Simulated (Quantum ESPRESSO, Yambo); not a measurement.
# BaBrF (1T monolayer (Janus)): G0W0 on several meshes in Yambo, part 2 of 2

Wanted: mesh dependence of G0W0 for BaBrF (1T monolayer (Janus)).

Quantum ESPRESSO 7.5 and Yambo 5.3.0; PBE and many-body steps on it, plane waves. Known limits of the many-body steps: not at the basis limit; no spin-orbit coupling.

So far. Step 4 (6×6×1): The gap on the mesh goes from 4.29 eV to 8.03 eV, a correction of +3.74 eV. Step 5 (Empty states on the mesh, 3×3×1 mesh, 186 bands): On this mesh the gap is 4.288 eV.

## 6. Conversion and set-up

This step: Yambo 5.3.0; conversion and set-up on PBE, plane waves, norm-conserving pseudopotentials.

Run with:

```sh
$ (cd o/x.save; p2y > p2y.log; mv SAVE ../..); yambo > setup.log
```

Output:

```text
 Yambo, version 5.3.0

 [02] CORE Variables Setup
 =========================

  [02.01] Unit cells
  ==================

  Cell kind             :  HCP
  Atoms in the cell     :  Ba  F  Br
  number of Ba atoms    :  1
  number of F  atoms    :  1
  number of Br atoms    :  1

  List of atomic masses
  Mass of Ba    :  137.3300
  Mass of F     :  18.99800
  Mass of Br    :  79.90400

  List of atomic coordinates    : [cc]
  Ba1       :   0.00000   0.00000  15.79980  order 1
  F1       : -0.54606E-09   4.8507       17.321      order 2
[...]
0.000000  0.000000  0.000000  0.000000  0.000000  0.000000  0.000000  0.000000

 [03] Transferred momenta grid and indexing
 ==========================================

 IBZ Q-points                                      :  3
 BZ  Q-points                                      :   9

 K/Q-points units:
 rlu = crystal or reduced units; cc = cartesian coordinates; iku = interal k-units

 Q [1]          [rlu]:  0.000000  0.000000  0.000000
 Q [2]          [rlu]: -0.19344E-17  0.33333       0.0000
 Q [3]          [rlu]:  0.333333  0.333333  0.000000

  [03.01] X indexes
  =================

   [03.01.01] Sigma indexes
   ========================

 [06] Game Over & Game summary
```

Hardware: 1 MPI rank of Arm Neoverse V1, shared host.

## 7. 3×3×1

This step: G0W0 on PBE, plane waves, norm-conserving pseudopotentials.

The input, gw10.in:

```
HF_and_locXC
gw0
dyson
ppa
em1d
rim_cut
rim_w
RandQpts= 3000000
RandGvec= 100 RL
CUTGeo= "slab z"
RandGvecW= 9 RL
EXXRLvcs= 76 Ry
VXCRLvcs= 304 Ry
Chimod= "HARTREE"
% BndsRnXp
 1 | 186 |
%
NGsBlkXp= 8 Ry
% LongDrXp
 1 | 1 | 0 |
%
% GbndRnge
 1 | 186 |
%
DysSolver= "n"
ExtendOut
PPAPntXp= 27.21138 eV
% QPkrange
 1 | 1 | 16 | 19 |
%
```

Run with:

```sh
$ OMP_NUM_THREADS=1 mpirun -n 4 yambo -F gw10.in -J gw10 -C gw10 > gw10.log
```

Output:

```text
 Yambo, version 5.3.0

 [02] CORE Variables Setup
 =========================

  [... cell, symmetries and grids as in the set-up ...]

  [02.05] Energies & Occupations
  ==============================

  [X] === General ===
  [X] Electronic Temperature                        :  0.000000  0.000000 [eV K]
  [X] Bosonic    Temperature                        :  0.000000  0.000000 [eV K]
  [X] Finite Temperature mode                       : no
  [X] El. density                                   :  0.12414E+24 [cm-3]
  [X] Fermi Level                                   : -3.033962 [eV]

  [X] === Gaps and Widths ===
  [X] Conduction Band Min                           :  4.287880 [eV]
  [X] Valence Band Max                              :  0.000000 [eV]
  [X] Filled Bands                                  :  17
  [X] Empty Bands                                   :   18  186
  [X] Direct Gap                                    :  4.287880 [eV]
  [X] Direct Gap localized at k                     :  1
  [X] Indirect Gap                                  :  4.287880 [eV]
  [X] Indirect Gap between kpts                     :  1  1
  [X] Last valence band width                       :  0.327376 [eV]
  [X] 1st conduction band width                     :  0.952795 [eV]

 [03] Transferred momenta grid and indexing
 ==========================================

 IBZ Q-points                                      :  3
 BZ  Q-points                                      :   9

 K/Q-points units:
 rlu = crystal or reduced units; cc = cartesian coordinates; iku = interal k-units

 Q [1]          [rlu]:  0.000000  0.000000  0.000000
 Q [2]          [rlu]: -0.19344E-17  0.33333       0.0000
 Q [3]          [rlu]:  0.333333  0.333333  0.000000

 [04] Coloumb potential Random Integration (RIM)
[...]
G-vectors :   9
  G-vectors loaded:   63
  Number of interpolated frequencies:  2

  Evaluating coefficients q = 0
  Evaluating coefficients q = 0

  [09.02] RIM-W integrals
  =======================

  8 x (sBL volume)        :  0.119292 [a.u.]
  sBZ random points       :  3000000
  Points outside the sBZ  :  24000829
  RL volume               :  0.134204 [a.u.]
  Integrated volume       :  0.134199 [a.u.]

  [09.03] RIM integrals
  =====================

  Comparison between head Wc = W - v averages: < Wc > [au] RIM-W/RIM

   < -Wc [Q = 1] > 0.188144E-1 0.842028E-5 * < -Wc [Q = 2] > 0.002628 0.002410
   < -Wc [Q = 3] > 0.596764E-3 0.578852E-3

  Comparison between head Wc = W - v averages: < Wc > [au] RIM-W/RIM

   < -Wc [G = 1,G`=0] > 0.188144E-1 0.842028E-5 * < -Wc [G = 2,G`=0] >-0.002981 0.000000
   < -Wc [G = 3,G`=0] >-0.002981 0.000000 * < -Wc [G = 4,G`=0] > 0.259670E-3  0.00000
   < -Wc [G = 5,G`=0] > 0.259835E-3  0.00000 * < -Wc [G = 6,G`=0] > 0.295381E-4  0.00000
   < -Wc [G = 7,G`=0] > 0.294165E-4  0.00000 * < -Wc [G = 8,G`=0] >-0.410229E-4  0.00000
   < -Wc [G = 9,G`=0] >-0.409990E-4  0.00000

 [10] G0W0 (W PPA)
 =================

 [  GW  ] Bands range     :    1  186
 [GW/PPA] G damping       :  0.100000 [eV]

 QP @ state[ 1 ] K range:  1  1
 QP @ state[ 1 ] b range:  16  19

  Sc/G bands                                       :    1  186
  Sc/G damping                                     :  0.100000 ev
  Sc bands terminator                              : no
  Sx RL components                                 :  20681

  QP @ state[ 1 ] K range                          :  1  1
  QP @ state[ 1 ] b range                          :  16  19
  GF energies kind                                 : Perdew, Burke & Ernzerhof(X)+Perdew, Burke & Ernzerhof(C)
  GF WF`s kind                                     : Perdew, Burke & Ernzerhof(X)+Perdew, Burke & Ernzerhof(C)
  Xs energies kind                                 : Perdew, Burke & Ernzerhof(X)+Perdew, Burke & Ernzerhof(C)
  Xs WF`s kind                                     : Perdew, Burke & Ernzerhof(X)+Perdew, Burke & Ernzerhof(C)

 [14] Game Over & Game summary
```

Numbers from this step:

* G0W0 gap on the points computed: 8.035 eV
* starting gap on the mesh: 4.288 eV
* k of the valence top: 0, 0, 0
* k of the conduction bottom: 0, 0, 0
* least direct G0W0 gap on the computed points: 8.035 eV
* Z at the valence top: 0.8371
* Z at the conduction bottom: 0.9114

Against G0W0 in Yambo (6×6×1 mesh, 186 bands, screening to 108.8 eV, Godby-Needs plasmon pole), the gap moves by +0.003 eV.

## 8. The runs together

| run | mesh | bands | screening cutoff (eV) | DFT gap (eV) | gap on the mesh (eV) | direct (eV) |
| --- | --- | --- | --- | --- | --- | --- |
| 6×6×1 | 6×6×1 | 186 | 108.8 | 4.288 | 8.033 | 8.033 |
| 3×3×1 | 3×3×1 | 186 | 108.8 | 4.288 | 8.035 | 8.035 |

## 9. What came out

```
6×6×1        : 8.033 eV
3×3×1        : 8.035 eV
known limits : not at the basis limit; no spin-orbit coupling
```

3×3×1: +0.003 eV against 6×6×1. Bands and cutoff are finite, so the gap is not at the basis limit. The miss can reach some tenths of an eV and take either sign; the mesh is an error of its own. In the G0W0 runs levels were corrected at 1 k point alone, so a gap called «on the mesh» is the least over those, and an edge elsewhere would be missed. The many-body steps are scalar-relativistic: spin-orbit coupling is not in them.

[Paths, hosts, dates, memory and timing lines, banners, echoed tables and standing remarks are left out of the program output.]

[Logs are printed without paths, hosts, clocks, repeated set-up lines and the standing remarks that a program may print on its own settings, such as how far it seeks lower states.]

[Runs of the session that timed out or met a known fault of the program may be left out.]

[Hosts, paths, dates, database ids (printed as entryN), source tags and the programs' standing remarks are cut or masked in the printed files.]
